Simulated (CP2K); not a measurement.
# Near-edge X-ray absorption of hexafluoroethane by TDDFT, part 2 of 2

Where do the core excitations of hexafluoroethane lie (F K edge), and which settings decide that?

CP2K 2026.2; core excitations of hexafluoroethane by linear-response TDDFT with core-valence separation.

So far. Step 4 (GW2X correction, F K edge): Against PBEh(45%) in aug-cc-pVDZ, the leading line moves by +6.65 eV, to 691.02 eV. Step 5 (Another functional, F K edge): Against PBEh(45%) in aug-cc-pVDZ, the leading line moves by +6.38 eV, to 690.75 eV; the strength of F1's goes from 0.0377 to 0.0471. The next line of F1 over the strength cut lies 3.32 eV higher, against 1.96.

## Step 6: GW2X on another functional, F K edge

Level of this step: core excitations by linear-response TDDFT with core-valence separation, all-electron GAPW, PBEh(60%), GW2X correction of the core level (CP2K).

Changed: functional from PBEh(45%) to PBEh(60%) and GW2X switched on. The orbitals of the earlier run with this functional and basis are copied in, so most of the SCF is skipped.

Contents of run.inp:

```
&GLOBAL
  PROJECT mol
  RUN_TYPE ENERGY
  PRINT_LEVEL LOW
  PREFERRED_DIAG_LIBRARY SCALAPACK
&END GLOBAL
&FORCE_EVAL
  &DFT
    BASIS_SET_FILE_NAME EMSL_BASIS_SETS
    POTENTIAL_FILE_NAME POTENTIAL
    AUTO_BASIS RI_XAS MEDIUM
    CHARGE 0
    &MGRID
      CUTOFF 300
      REL_CUTOFF 50
      NGRIDS 5
    &END MGRID
    &QS
      METHOD GAPW
    &END QS
    &POISSON
      PERIODIC NONE
      PSOLVER WAVELET
    &END POISSON
    &SCF
      SCF_GUESS RESTART
      EPS_SCF 1.0E-07
      MAX_SCF 60
    &END SCF
    &XC
      &XC_FUNCTIONAL
        &HYB_GGA_XC_PBEH
          _BETA 0.60
        &END HYB_GGA_XC_PBEH
      &END XC_FUNCTIONAL
      &HF
        FRACTION 0.6
        &MEMORY
          MAX_MEMORY 3600
        &END MEMORY
      &END HF
    &END XC
    &XAS_TDP
      &DONOR_STATES
        DEFINE_EXCITED BY_INDEX
        ATOM_LIST 1
        STATE_TYPES 1s
        N_SEARCH 8
        LOCALIZE
      &END DONOR_STATES
      TAMM_DANCOFF T
      N_EXCITED 30
      GRID F 150 200
      &KERNEL
        RI_REGION 3
        &XC_FUNCTIONAL
          &HYB_GGA_XC_PBEH
            _BETA 0.60
          &END HYB_GGA_XC_PBEH
        &END XC_FUNCTIONAL
        &EXACT_EXCHANGE
          FRACTION 0.6
        &END EXACT_EXCHANGE
      &END KERNEL
      &GW2X
      &END GW2X
    &END XAS_TDP
    &LOCALIZE
    &END LOCALIZE
  &END DFT
  &SUBSYS
    &CELL
      ABC 11 11 11
      PERIODIC NONE
    &END CELL
    &TOPOLOGY
      &CENTER_COORDINATES
      &END CENTER_COORDINATES
    &END TOPOLOGY
    &COORD
      F     1.421683   -0.303968   -1.030365
      C     0.769024   -0.075234    0.131873
      F     1.237293    1.058599    0.705782
      F     1.023297   -1.111649    0.963661
      C    -0.768519    0.073474   -0.136161
      F    -1.008252    1.106943   -0.982095
      F    -1.259693   -1.066586   -0.674908
      F    -1.414833    0.318421    1.022214
    &END COORD
    &KIND F
      BASIS_SET aug-cc-pVDZ
      POTENTIAL ALL
    &END KIND
    &KIND C
      BASIS_SET aug-cc-pVDZ
      POTENTIAL ALL
    &END KIND
  &END SUBSYS
&END FORCE_EVAL
```

Started as:

```bash
$ OMP_NUM_THREADS=2 cp2k.psmp -i run.inp -o run.out
```

Numbers of over 12 decimals in the logs are rounded to 6 here.

Log:

```text
 [... SCF ...]
 Total energy:                                              -674.732808
 [...]
  # Start of calculations for donor state of type 1s for atom   1 of kind F
    The following localized MO(s) have been associated with the donor state(s)
    based on the overlap with the components of a minimal STO basis:
                                             Spin   MO index     overlap(sum)
                                                1          2          0.99803
[...]
4                        0.000013
      Final GW2X shift for this donor MO (eV):  -1.703763
    Calculations done:
    First singlet XAS excitation energy (eV):                689.047415
    Ionization potentials for XPS (GW2X):                    694.644852
  !===========================================================================!
  !     End of TDDFPT driven X-rays absorption spectroscopy calculations      !
  !===========================================================================!
 ENERGY| Total FORCE_EVAL ( QS ) energy [hartree]           -672.441967
```

Run time: 17 s. Hardware: 2 threads of Arm Neoverse V2, shared host; peak memory 1.8 GiB; 30 s of CPU time.

The closing ENERGY line (-672.442 Ha) differs from the SCF total energy (-674.733 Ha); it is printed after the GW2X step and isn't used here.

Against PBEh(45%) in aug-cc-pVDZ, the leading line moves by +4.68 eV, to 689.05 eV. The next line of F1 over the strength cut lies 3.31 eV higher, against 1.96.

| atom | GW2X shift (eV) | core ionisation energy (eV) | leading line (eV) | term value (eV) |
| --- | --- | --- | --- | --- |
| F1 | -1.70 | 694.64 | 689.05 | 5.59 |

## Step 7: Another basis, F K edge

Changed: basis from aug-cc-pVDZ to aug-pc-1.

Contents of run.inp:

```
&GLOBAL
  PROJECT mol
  RUN_TYPE ENERGY
  PRINT_LEVEL LOW
  PREFERRED_DIAG_LIBRARY SCALAPACK
&END GLOBAL
&FORCE_EVAL
  &DFT
    BASIS_SET_FILE_NAME EMSL_BASIS_SETS
    POTENTIAL_FILE_NAME POTENTIAL
    AUTO_BASIS RI_XAS MEDIUM
    CHARGE 0
    &MGRID
      CUTOFF 300
      REL_CUTOFF 50
      NGRIDS 5
    &END MGRID
    &QS
      METHOD GAPW
    &END QS
    &POISSON
      PERIODIC NONE
      PSOLVER WAVELET
    &END POISSON
    &SCF
      SCF_GUESS ATOMIC
      EPS_SCF 1.0E-07
      MAX_SCF 60
    &END SCF
    &XC
      &XC_FUNCTIONAL
        &HYB_GGA_XC_PBEH
          _BETA 0.45
        &END HYB_GGA_XC_PBEH
      &END XC_FUNCTIONAL
      &HF
        FRACTION 0.45
        &MEMORY
          MAX_MEMORY 3600
        &END MEMORY
      &END HF
    &END XC
    &XAS_TDP
      &DONOR_STATES
        DEFINE_EXCITED BY_INDEX
        ATOM_LIST 1
        STATE_TYPES 1s
        N_SEARCH 8
        LOCALIZE
      &END DONOR_STATES
      TAMM_DANCOFF T
      N_EXCITED 30
      GRID F 150 200
      &KERNEL
        RI_REGION 3
        &XC_FUNCTIONAL
          &HYB_GGA_XC_PBEH
            _BETA 0.45
          &END HYB_GGA_XC_PBEH
        &END XC_FUNCTIONAL
        &EXACT_EXCHANGE
          FRACTION 0.45
        &END EXACT_EXCHANGE
      &END KERNEL
    &END XAS_TDP
    &LOCALIZE
    &END LOCALIZE
  &END DFT
  &SUBSYS
    &CELL
      ABC 11 11 11
      PERIODIC NONE
    &END CELL
    &TOPOLOGY
      &CENTER_COORDINATES
      &END CENTER_COORDINATES
    &END TOPOLOGY
    &COORD
      F     1.421683   -0.303968   -1.030365
      C     0.769024   -0.075234    0.131873
      F     1.237293    1.058599    0.705782
      F     1.023297   -1.111649    0.963661
      C    -0.768519    0.073474   -0.136161
      F    -1.008252    1.106943   -0.982095
      F    -1.259693   -1.066586   -0.674908
      F    -1.414833    0.318421    1.022214
    &END COORD
    &KIND F
      BASIS_SET aug-pc-1
      POTENTIAL ALL
    &END KIND
    &KIND C
      BASIS_SET aug-pc-1
      POTENTIAL ALL
    &END KIND
  &END SUBSYS
&END FORCE_EVAL
```

Log:

```text
 [... SCF ...]
 Total energy:                                              -674.525033
 [...]
  # Start of calculations for donor state of type 1s for atom   1 of kind F
    The following localized MO(s) have been associated with the donor state(s)
    based on the overlap with the components of a minimal STO basis:
                                             Spin   MO index     overlap(sum)
                                                1          2          0.99722
    The next best overlap for spin 1 is 0.00000 for MO with index    1
    Mulliken population analysis retricted to the associated MO(s) yields:
                                                  Spin  MO index     charge
                                                     1         2      0.997
    Calculations done:
    First singlet XAS excitation energy (eV):                683.614376
  !===========================================================================!
  !     End of TDDFPT driven X-rays absorption spectroscopy calculations      !
  !===========================================================================!
 ENERGY| Total FORCE_EVAL ( QS ) energy [hartree]           -674.525033
```

Run time: 35 s. Hardware: 2 threads; peak memory 1.7 GiB.

Against PBEh(45%) in aug-cc-pVDZ, the leading line moves by -0.76 eV, to 683.61 eV.

| atom | energy (eV) | states | strength, one atom |
| --- | --- | --- | --- |
| F1 (bonded to C), 6 alike | 683.61 | 1 | 0.0391 |
|  | 685.55 | 1 | 0.0077 |
|  | 685.58 | 1 | 0.0058 |
|  | 686.28 | 1 | 0.0094 |

## Step 8: Full TDDFT, F K edge

Changed: the Tamm–Dancoff approximation dropped. The orbitals of the earlier run with this functional and basis are copied in, so most of the SCF is skipped.

Contents of run.inp:

```
&GLOBAL
  PROJECT mol
  RUN_TYPE ENERGY
  PRINT_LEVEL LOW
  PREFERRED_DIAG_LIBRARY SCALAPACK
&END GLOBAL
&FORCE_EVAL
  &DFT
    BASIS_SET_FILE_NAME EMSL_BASIS_SETS
    POTENTIAL_FILE_NAME POTENTIAL
    AUTO_BASIS RI_XAS MEDIUM
    CHARGE 0
    &MGRID
      CUTOFF 300
      REL_CUTOFF 50
      NGRIDS 5
    &END MGRID
    &QS
      METHOD GAPW
    &END QS
    &POISSON
      PERIODIC NONE
      PSOLVER WAVELET
    &END POISSON
    &SCF
      SCF_GUESS RESTART
      EPS_SCF 1.0E-07
      MAX_SCF 60
    &END SCF
    &XC
      &XC_FUNCTIONAL
        &HYB_GGA_XC_PBEH
          _BETA 0.45
        &END HYB_GGA_XC_PBEH
      &END XC_FUNCTIONAL
      &HF
        FRACTION 0.45
        &MEMORY
          MAX_MEMORY 3600
        &END MEMORY
      &END HF
    &END XC
    &XAS_TDP
      &DONOR_STATES
        DEFINE_EXCITED BY_INDEX
        ATOM_LIST 1
        STATE_TYPES 1s
        N_SEARCH 8
        LOCALIZE
      &END DONOR_STATES
      TAMM_DANCOFF F
      N_EXCITED 30
      GRID F 150 200
      &KERNEL
        RI_REGION 3
        &XC_FUNCTIONAL
          &HYB_GGA_XC_PBEH
            _BETA 0.45
          &END HYB_GGA_XC_PBEH
        &END XC_FUNCTIONAL
        &EXACT_EXCHANGE
          FRACTION 0.45
        &END EXACT_EXCHANGE
      &END KERNEL
    &END XAS_TDP
    &LOCALIZE
    &END LOCALIZE
  &END DFT
  &SUBSYS
    &CELL
      ABC 11 11 11
      PERIODIC NONE
    &END CELL
    &TOPOLOGY
      &CENTER_COORDINATES
      &END CENTER_COORDINATES
    &END TOPOLOGY
    &COORD
      F     1.421683   -0.303968   -1.030365
      C     0.769024   -0.075234    0.131873
      F     1.237293    1.058599    0.705782
      F     1.023297   -1.111649    0.963661
      C    -0.768519    0.073474   -0.136161
      F    -1.008252    1.106943   -0.982095
      F    -1.259693   -1.066586   -0.674908
      F    -1.414833    0.318421    1.022214
    &END COORD
    &KIND F
      BASIS_SET aug-cc-pVDZ
      POTENTIAL ALL
    &END KIND
    &KIND C
      BASIS_SET aug-cc-pVDZ
      POTENTIAL ALL
    &END KIND
  &END SUBSYS
&END FORCE_EVAL
```

Log:

```text
 [... SCF ...]
 Total energy:                                              -674.725125
 [...]
  # Start of calculations for donor state of type 1s for atom   1 of kind F
    The following localized MO(s) have been associated with the donor state(s)
    based on the overlap with the components of a minimal STO basis:
                                             Spin   MO index     overlap(sum)
                                                1          2          0.99781
    The next best overlap for spin 1 is 0.00000 for MO with index    1
    Mulliken population analysis retricted to the associated MO(s) yields:
                                                  Spin  MO index     charge
                                                     1         2      0.998
    Calculations done:
    First singlet XAS excitation energy (eV):                684.370943
  !===========================================================================!
  !     End of TDDFPT driven X-rays absorption spectroscopy calculations      !
  !===========================================================================!
 ENERGY| Total FORCE_EVAL ( QS ) energy [hartree]           -674.725125
```

Run time: 16 s. Hardware: 2 threads; peak memory 1.6 GiB; 28 s of CPU time.

Against PBEh(45%) in aug-cc-pVDZ, the leading lines stay where they were.

## Step 9: A changed run, F K edge

In this try the input is made faulty on purpose, to show what that does.

Contents of run.inp:

```
&GLOBAL
  PROJECT mol
  RUN_TYPE ENERGY
  PRINT_LEVEL LOW
  PREFERRED_DIAG_LIBRARY SCALAPACK
&END GLOBAL
&FORCE_EVAL
  &DFT
    BASIS_SET_FILE_NAME EMSL_BASIS_SETS
    POTENTIAL_FILE_NAME POTENTIAL
    AUTO_BASIS RI_XAS MEDIUM
    CHARGE 0
    &MGRID
      CUTOFF 300
      REL_CUTOFF 50
      NGRIDS 5
    &END MGRID
    &QS
      METHOD GAPW
    &END QS
    &POISSON
      PERIODIC NONE
      PSOLVER WAVELET
    &END POISSON
    &SCF
      SCF_GUESS RESTART
      EPS_SCF 1.0E-07
      MAX_SCF 60
    &END SCF
    &XC
      &XC_FUNCTIONAL
        &HYB_GGA_XC_PBEH
          _BETA 0.45
        &END HYB_GGA_XC_PBEH
      &END XC_FUNCTIONAL
      &HF
        FRACTION 0.45
        &MEMORY
          MAX_MEMORY 3600
        &END MEMORY
      &END HF
    &END XC
    &XAS_TDP
      &DONOR_STATES
        DEFINE_EXCITED BY_INDEX
        ATOM_LIST 1
        STATE_TYPES 1s
        N_SEARCH 8
      &END DONOR_STATES
      TAMM_DANCOFF T
      N_EXCITED 30
      GRID F 150 200
      &KERNEL
        RI_REGION 3
        &XC_FUNCTIONAL
          &HYB_GGA_XC_PBEH
            _BETA 0.45
          &END HYB_GGA_XC_PBEH
        &END XC_FUNCTIONAL
        &EXACT_EXCHANGE
          FRACTION 0.45
        &END EXACT_EXCHANGE
      &END KERNEL
    &END XAS_TDP
  &END DFT
  &SUBSYS
    &CELL
      ABC 11 11 11
      PERIODIC NONE
    &END CELL
    &TOPOLOGY
      &CENTER_COORDINATES
      &END CENTER_COORDINATES
    &END TOPOLOGY
    &COORD
      F     1.421683   -0.303968   -1.030365
      C     0.769024   -0.075234    0.131873
      F     1.237293    1.058599    0.705782
      F     1.023297   -1.111649    0.963661
      C    -0.768519    0.073474   -0.136161
      F    -1.008252    1.106943   -0.982095
      F    -1.259693   -1.066586   -0.674908
      F    -1.414833    0.318421    1.022214
    &END COORD
    &KIND F
      BASIS_SET aug-cc-pVDZ
      POTENTIAL ALL
    &END KIND
    &KIND C
      BASIS_SET aug-cc-pVDZ
      POTENTIAL ALL
    &END KIND
  &END SUBSYS
&END FORCE_EVAL
```

Log:

```text
 [... SCF ...]
 Total energy:                                              -674.725125
 [...]
  # Start of calculations for donor state of type 1s for atom   1 of kind F
    The following canonical MO(s) have been associated with the donor state(s)
    based on the overlap with the components of a minimal STO basis:
                                             Spin   MO index     overlap(sum)
                                                1          2          0.99624
    The next best overlap for spin 1 is 0.00000 for MO with index    1
    Mulliken population analysis retricted to the associated MO(s) yields:
                                                  Spin  MO index     charge
                                                     1         2      0.995
    Calculations done:
    First singlet XAS excitation energy (eV):                684.396480
  !===========================================================================!
  !     End of TDDFPT driven X-rays absorption spectroscopy calculations      !
  !===========================================================================!
 ENERGY| Total FORCE_EVAL ( QS ) energy [hartree]           -674.725125
```

Elapsed: 16 s, on 2 threads; peak memory 1.6 GiB.

The input has a fault: the core orbitals of equivalent atoms are not localised. Against PBEh(45%) in aug-cc-pVDZ, the leading line moves by +0.03 eV, to 684.40 eV.

The donor orbital has only 100 % of its charge on the excited atom.

| atom | energy (eV) | states | strength, one atom |
| --- | --- | --- | --- |
| F1 (bonded to C), 6 alike | 684.40 | 1 | 0.0388 |
|  | 686.34 | 1 | 0.0085 |
|  | 686.43 | 1 | 0.0051 |
|  | 687.17 | 1 | 0.0106 |

## Step 10: The F K edge level by level

| level | exact exchange (%) | F1 (eV) |
| --- | --- | --- |
| PBEh(45%) | 45 | 684.37 |
| PBEh(60%) | 60 | 690.75 |
| PBEh(45%) + GW2X | 45 | 691.02 |
| PBEh(60%) + GW2X | 60 | 689.05 |

Leading lines.

## Step 11: What came out

```yaml
f_1s_ionisation_energy_pbeh_45_gw2x: F1 694.58 eV
f_k_edge_leading_lines_pbeh_45_gw2x: F1 691.02 eV
```

With GW2X the ionisation energy of F1 follows the functional less (694.58 and 694.64 eV) than the term value does (3.56 and 5.59 eV). At the F K edge the leading line of F1 moves from 684.4 eV (PBEh(45%)) to 690.8 eV (PBEh(60%)); with GW2X it lies at 691.0 eV (PBEh(45%)) and 689.0 eV (PBEh(60%)). Lines are vertical, at one geometry, with no vibrational structure. GW2X ionisation energies and lines can be off by 1 to 2 eV either way, and a good line position may hide errors that cancel. These values hold no scalar relativity, about 0.7 eV for F 1s. Rydberg lines, and the discretised continuum above threshold, depend on the basis and the box.

[Banner, clock and machine lines of the logs are left out without a mark of their own.]

[Logs are printed without paths, hosts, clocks, repeated set-up lines and the standing remarks that a program may print on its own settings, such as how far it seeks lower states.]

[Hosts, paths, dates, database ids (printed as entryN), source tags and the programs' standing remarks are cut or masked in the printed files.]
